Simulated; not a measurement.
# Interface layers in NbN/Be2C/NbN, part 4 of 6

What does a monolayer at the interface do to tunnelling in NbN/Be2C/NbN? Both electrodes are NbN rock salt(111); the barrier is Be2C fluorite(111) (whole trilayers). In the first transport cell, after relaxation, the nearest pair of electrode and barrier is Nb–Be at 2.69 Å, at a slant, at the lower face and Nb–Be at 2.69 Å, at a slant, at the upper one. Added layers are forced onto the same net, whatever their own spacing. All share a net of side 3.062 Å, which strains the lower electrode by -2.0 % and the barrier by +0.0 %, against typed lattice constants near PBE's. The first steps treat the bulk electrodes alone.

PBE DFT, plane waves, PAW files (the session's first sound run).

So far, transmission at the Fermi level (a spin, zone mean): step 4 (the open system: T(E), inserted clean, atomic planes in the barrier 9) 0.230; step 5 (conductance, inserted clean, atomic planes in the barrier 9) 0.192.

**6. Relaxing the interfaces, 18 atoms, inserted 1 monolayer of Zn at the left face**

This step: PBE DFT, plane waves, PAW files.

System of this step: NbN/1 monolayer of Zn/Be2C/NbN. The cell holds 18 atoms: 4 N, 4 Nb, 1 Zn, 6 Be and 3 C. Cell: a = 3.062 Å, b = 3.062 Å, c = 35.659 Å, α = 90.0°, β = 90.0°, γ = 120.0°. Vacuum lies along c.

The new interface needs a relaxation of its own, since bond lengths at the faces set the dipole and the overlap. A short slab in vacuum serves: only the barrier and the layers next to it are taken over, and later cells can add or drop layers in the barrier's middle. The dipole correction removes the field that unlike faces would set up across the vacuum.

input.yaml reads:

```yaml
crystal:
  lattice:
    - [3.062, 0.0, 0.0]
    - [-1.531, 2.6517697864, 0.0]
    - [0.0, 0.0, 35.6587474749]
  atoms:
    - { symbol: "N", position: [0.0, 0.0, 0.2243488784] }
    - { symbol: Nb, position: [0.33333333, 0.66666667, 0.2606391484] }
    - { symbol: "N", position: [0.66666667, 0.33333333, 0.2969294185] }
    - { symbol: Nb, position: [0.0, 0.0, 0.3332196885] }
    - { symbol: Zn, position: [0.33333333, 0.66666667, 0.3980411969] }
    - { symbol: Be, position: [0.66666667, 0.33333333, 0.4361600729] }
    - { symbol: C, position: [0.0, 0.0, 0.4536859028] }
    - { symbol: Be, position: [0.33333333, 0.66666667, 0.4712117326] }
    - { symbol: Be, position: [0.0, 0.0, 0.5062633922] }
    - { symbol: C, position: [0.33333333, 0.66666667, 0.5237892221] }
    - { symbol: Be, position: [0.66666667, 0.33333333, 0.5413150519] }
    - { symbol: Be, position: [0.33333333, 0.66666667, 0.5763667115] }
    - { symbol: C, position: [0.66666667, 0.33333333, 0.5938925414] }
    - { symbol: Be, position: [0.0, 0.0, 0.6114183712] }
    - { symbol: Nb, position: [0.33333333, 0.66666667, 0.6667803115] }
    - { symbol: "N", position: [0.66666667, 0.33333333, 0.7030705815] }
    - { symbol: Nb, position: [0.0, 0.0, 0.7393608516] }
    - { symbol: "N", position: [0.33333333, 0.66666667, 0.7756511216] }
kpoints:
  mp_grid: { grid: [8, 8, 1] }
scf:
  occupations: { method: fermi_dirac, width: 0.1 }
  max_iter: 150
hamiltonian:
  xc: pbe
efield:
  axis: 3
  dipole_correction: true
relax:
  f_tol: 0.04
  max_steps: 60
output:
  forces: true
```

Launch:

```sh
$ dft run input.yaml --threads 4 --pin off --max-ram 10240MiB --backend cpu --events-out ev --progress --plain --runs-dir out
```

Numbers of over 12 decimals in the logs are rounded to 6 here.

Log:

```text
[...]
Crystal: 18 atoms, lattice volume = 289.539 Å³
Basis set: ecut = 420 eV, 5615 PW (Γ), exchange–correlation on 48×48×480 points (8 copies of the dense FFT grid, shifted against one another)
Bands: 72, of which v1, the nominal top of the filled ones, is band 54 counted from 1 (53 counted from 0)
Symmetry: 6 space group operations
[...]
k-points: 10 of 64 (time reversal used)
[...]
SCF iter   1: F=—  HF=-24376.658124 eV  |F-HF|=—  |Δ(HF+E_count)|=         —  Δρ=8.08e-3  dr2=1.32e0  ethr=1.77e-3  p=0.007 e·Å  D=4.57e-3 V/Å  ΔV_dip=-0.16 eV  dr2_dipole=1.12e-1  V_vac-E_F(+/−)=7.52/7.68 eV  ⟨swp⟩=14.2  Hψ=4819  notcnv=0  defer=11
[...]
SCF iter   6: F=-24376.583223 eV  HF=-24376.583227 eV  |F-HF|=4.21e-6  |Δ(HF+E_count)|=   1.86e-5  Δρ=5.11e-5  dr2=1.23e-5  ethr=3.70e-8  p=0.001 e·Å  D=7.31e-4 V/Å  ΔV_dip=-0.03 eV  dr2_dipole=2.43e-6  V_vac-E_F(+/−)=7.48/7.51 eV  ⟨swp⟩=4.2  Hψ=3382  notcnv=0
SCF 1 converged in 6 iterations: F = -24376.583223 eV  dr2 = 1.23e-5
[...]
relax step   1: F+E_penalty+E_count = -24376.58322288 eV  Δ(F+E_penalty+E_count) = +0.000e0 eV  max|allowed force component| = 4.611e0 eV/Å  Δτ_max = 0.0000 Å  (6 SCF iters, dr2 threshold 4.00e-5 eV, accepted)
[...]
SCF iter   6: F=-24378.613949 eV  HF=-24378.613956 eV  |F-HF|=6.88e-6  |Δ(HF+E_count)|=   8.85e-6  Δρ=4.70e-5  dr2=8.39e-6  ethr=6.97e-8  p=-0.001 e·Å  D=-7.92e-4 V/Å  ΔV_dip=0.03 eV  dr2_dipole=2.70e-6  V_vac-E_F(+/−)=6.24/6.21 eV  ⟨swp⟩=5.0  Hψ=2674  notcnv=0
SCF 2 converged in 6 iterations: F = -24378.613949 eV  dr2 = 8.39e-6
[...]
relax step   2: F+E_penalty+E_count = -24378.61394896 eV  Δ(F+E_penalty+E_count) = -2.031e0 eV  max|allowed force component| = 1.724e0 eV/Å  Δτ_max = 0.1947 Å  (6 SCF iters, dr2 threshold 1.00e-4 eV, accepted)
[...]
SCF iter   6: F=-24378.989743 eV  HF=-24378.989755 eV  |F-HF|=1.16e-5  |Δ(HF+E_count)|=   6.29e-5  Δρ=5.01e-5  dr2=1.25e-5  ethr=9.26e-8  p=0.002 e·Å  D=1.46e-3 V/Å  ΔV_dip=-0.05 eV  dr2_dipole=5.45e-6  V_vac-E_F(+/−)=5.84/5.89 eV  ⟨swp⟩=4.1  Hψ=2889  notcnv=0
SCF 3 converged in 6 iterations: F = -24378.989743 eV  dr2 = 1.25e-5
relax step   3: F+E_penalty+E_count = -24378.98974326 eV  Δ(F+E_penalty+E_count) = -3.758e-1 eV  max|allowed force component| = 7.918e-1 eV/Å  Δτ_max = 0.1940 Å  (6 SCF iters, dr2 threshold 1.00e-4 eV, accepted)
[...]
relax step   4: F+E_penalty+E_count = -24379.16280399 eV  Δ(F+E_penalty+E_count) = -1.731e-1 eV  max|allowed force component| = 3.525e-1 eV/Å  Δτ_max = 0.1904 Å  (7 SCF iters, dr2 threshold 8.76e-5 eV, accepted)
[...]
relax step   5: F+E_penalty+E_count = -24379.24357558 eV  Δ(F+E_penalty+E_count) = -8.077e-2 eV  max|allowed force component| = 1.785e-1 eV/Å  Δτ_max = 0.1918 Å  (7 SCF iters, dr2 threshold 2.46e-5 eV, accepted)
[...]
relax step   6: F+E_penalty+E_count = -24379.28360404 eV  Δ(F+E_penalty+E_count) = -4.003e-2 eV  max|allowed force component| = 1.268e-1 eV/Å  Δτ_max = 0.1948 Å  (7 SCF iters, dr2 threshold 6.32e-6 eV, accepted)
[...]
relax step   7: F+E_penalty+E_count = -24379.29716489 eV  Δ(F+E_penalty+E_count) = -1.356e-2 eV  max|allowed force component| = 6.366e-2 eV/Å  Δτ_max = 0.1675 Å  (8 SCF iters, dr2 threshold 4.13e-6 eV, accepted)
SCF iter   1: F=—  HF=-24379.314562 eV  |F-HF|=—  |Δ(HF+E_count)|=         —  Δρ=4.55e-3  dr2=1.03e-1  ethr=8.62e-4  p=-0.001 e·Å  D=-3.13e-4 V/Å  ΔV_dip=0.01 eV  dr2_dipole=1.05e-2  V_vac-E_F(+/−)=5.93/5.92 eV  ⟨swp⟩=4.9  Hψ=1758  notcnv=0  defer=27
[...]
SCF iter   8: F=-24379.298299 eV  HF=-24379.298299 eV  |F-HF|=6.07e-8  |Δ(HF+E_count)|=   2.48e-8  Δρ=3.50e-6  dr2=1.87e-8  ethr=9.26e-11  p=-0.000 e·Å  D=-3.06e-4 V/Å  ΔV_dip=0.01 eV  dr2_dipole=1.81e-9  V_vac-E_F(+/−)=5.94/5.93 eV  ⟨swp⟩=5.9  Hψ=2780  notcnv=0
SCF 8 converged in 8 iterations: F = -24379.298299 eV  dr2 = 1.87e-8
relax step   8: F+E_penalty+E_count = -24379.29829893 eV  Δ(F+E_penalty+E_count) = -1.134e-3 eV  max|allowed force component| = 2.687e-2 eV/Å  Δτ_max = 0.0522 Å  (8 SCF iters, accepted)
SCF converged after 8 iterations
Free energy (F): -24379.298299 eV
[...]
Internal energy: -24379.180141 eV  (E = F + TS)
E sigma→0 (E₀):  -24379.239220 eV
Entropy (-TS):   -0.118158 eV (-6.564 meV/atom)
Fermi energy:    5.903184 eV
Dipole field:    D = -0.000258 V/Å  (p = -0.000413 e·Å, saw-weighted, corrected)
Work function:   Φ+ = 5.9391 eV   Φ− = 5.9299 eV
[...]
--- Forces (eV/Å), atoms counted from 1 ---
  atom   1  N      0.00000000    -0.00000000    -0.00107554
  atom   2  Nb     0.00000000    -0.00000000    -0.00843856
  atom   3  N     -0.00000000     0.00000000     0.02411964
  atom   4  Nb     0.00000000    -0.00000000    -0.00965376
  atom   5  Zn    -0.00000000     0.00000000    -0.00970772
  atom   6  Be    -0.00000000     0.00000000     0.00649204
  atom   7  C      0.00000000    -0.00000000     0.00409260
  atom   8  Be     0.00000000    -0.00000000     0.01913745
  atom   9  Be    -0.00000000     0.00000000     0.00622582
  atom  10  C      0.00000000    -0.00000000    -0.02687143
  atom  11  Be     0.00000000    -0.00000000     0.00463291
  atom  12  Be    -0.00000000     0.00000000    -0.00357662
  atom  13  C      0.00000000    -0.00000000    -0.00380883
  atom  14  Be     0.00000000    -0.00000000    -0.00746821
  atom  15  Nb    -0.00000000     0.00000000     0.00235170
  atom  16  N      0.00000000    -0.00000000     0.00542884
  atom  17  Nb    -0.00000000     0.00000000    -0.00046597
  atom  18  N     -0.00000000     0.00000000    -0.00140323
  max |Σ_I F_I| component: 1.11e-5 eV/Å
--- Relaxed structure (8 steps of the walk, 8 accepted, 0 SCFs on fresh bases) ---
  F+E_penalty+E_count = -24379.29829893 eV   max|allowed force component| = 2.687e-2 eV/Å
  atoms:
    - { symbol: N, position: [-5.858760336934362e-17, -2.8783559905349753e-17, 0.207656] }
    - { symbol: Nb, position: [0.333333, 0.666667, 0.234257] }
    - { symbol: N, position: [0.666667, 0.333333, 0.272639] }
    - { symbol: Nb, position: [-7.664987037669427e-17, -2.8783559905348736e-17, 0.308144] }
    - { symbol: Zn, position: [0.333333, 0.666667, 0.369466] }
    - { symbol: Be, position: [0.666667, 0.333333, 0.447344] }
    - { symbol: C, position: [-2.324637454875221e-18, -2.878355990534717e-17, 0.463102] }
    - { symbol: Be, position: [0.333333, 0.666667, 0.479268] }
    - { symbol: Be, position: [-1.5042366998490972e-18, -2.878355990534788e-17, 0.516060] }
    - { symbol: C, position: [0.333333, 0.666667, 0.534107] }
    - { symbol: Be, position: [0.666667, 0.333333, 0.550373] }
    - { symbol: Be, position: [0.333333, 0.666667, 0.587402] }
    - { symbol: C, position: [0.666667, 0.333333, 0.604562] }
[...]
- { symbol: Nb, position: [0.333333, 0.666667, 0.676732] }
    - { symbol: N, position: [0.666667, 0.333333, 0.712362] }
    - { symbol: Nb, position: [2.07806743854341e-18, -2.87835599053366e-17, 0.750820] }
    - { symbol: N, position: [0.333333, 0.666667, 0.777310] }
```

It took 42 s on 4 threads of Arm Neoverse V1, shared host; peak memory 0.91 GiB.

Relaxation path:

| step | energy less that of the first step (eV) | largest force component (eV/Å) |
| --- | --- | --- |
| 1 | 0.0000 | 4.6106 |
| 2 | -2.0307 | 1.7237 |
| 3 | -2.4065 | 0.7918 |
| 4 | -2.5796 | 0.3525 |
| 5 | -2.6604 | 0.1785 |
| 6 | -2.7004 | 0.1268 |
| 7 | -2.7139 | 0.0637 |
| 8 | -2.7151 | 0.0269 |

The run keeps the 6 symmetry operations that it works with, so distortions that break them were not tested.

The atoms that moved most (Å):

| atom | dx | dy | dz | length |
| --- | --- | --- | --- | --- |
| Zn5 | 0.000 | 0.000 | -1.019 | 1.019 |
| Nb2 | 0.000 | 0.000 | -0.941 | 0.941 |
| Nb4 | 0.000 | 0.000 | -0.894 | 0.894 |
| N3 | 0.000 | 0.000 | -0.866 | 0.866 |
| N1 | 0.000 | 0.000 | -0.595 | 0.595 |
| Nb17 | 0.000 | 0.000 | 0.409 | 0.409 |
| Be6 | 0.000 | 0.000 | 0.399 | 0.399 |
| Be12 | 0.000 | 0.000 | 0.394 | 0.394 |

Final coordinates:

```cif
data_structure
_symmetry_space_group_name_H-M 'P 1'
_symmetry_Int_Tables_number 1
_cell_length_a 3.0620
_cell_length_b 3.0620
_cell_length_c 35.6587
_cell_angle_alpha 90.000
_cell_angle_beta 90.000
_cell_angle_gamma 120.000
_cell_volume 289.54
loop_
_atom_site_label
_atom_site_type_symbol
_atom_site_fract_x
_atom_site_fract_y
_atom_site_fract_z
_atom_site_occupancy
N1 N 0.00000 0.00000 0.20766 1
Nb2 Nb 0.33333 0.66667 0.23426 1
N3 N 0.66667 0.33333 0.27264 1
Nb4 Nb 0.00000 0.00000 0.30814 1
Zn5 Zn 0.33333 0.66667 0.36947 1
Be6 Be 0.66667 0.33333 0.44734 1
C7 C 0.00000 0.00000 0.46310 1
Be8 Be 0.33333 0.66667 0.47927 1
Be9 Be 0.00000 0.00000 0.51606 1
C10 C 0.33333 0.66667 0.53411 1
Be11 Be 0.66667 0.33333 0.55037 1
Be12 Be 0.33333 0.66667 0.58740 1
C13 C 0.66667 0.33333 0.60456 1
Be14 Be 0.00000 0.00000 0.62054 1
Nb15 Nb 0.33333 0.66667 0.67673 1
N16 N 0.66667 0.33333 0.71236 1
Nb17 Nb 0.00000 0.00000 0.75082 1
N18 N 0.33333 0.66667 0.77731 1
```

Numbers from this step:

```yaml
free_energy: -24379.2983 eV
fermi_energy: 5.903 eV
work_function_upper_face: 5.939 eV
work_function_lower_face: 5.930 eV
dipole_moment: -4.13e-4 e·Å
dipole_field: -2.58e-4 V/Å
```

The largest force component on a free atom ends at 0.027 eV/Å. The work functions of the outer faces are 5.93 and 5.94 eV.

(Part 4 of 6 ends here.)

[Logs are printed without paths, hosts, clocks, repeated set-up lines and the standing remarks that a program may print on its own settings, such as how far it seeks lower states.]

[Hosts, paths, dates, database ids (printed as entryN), source tags and the programs' standing remarks are cut or masked in the printed files.]
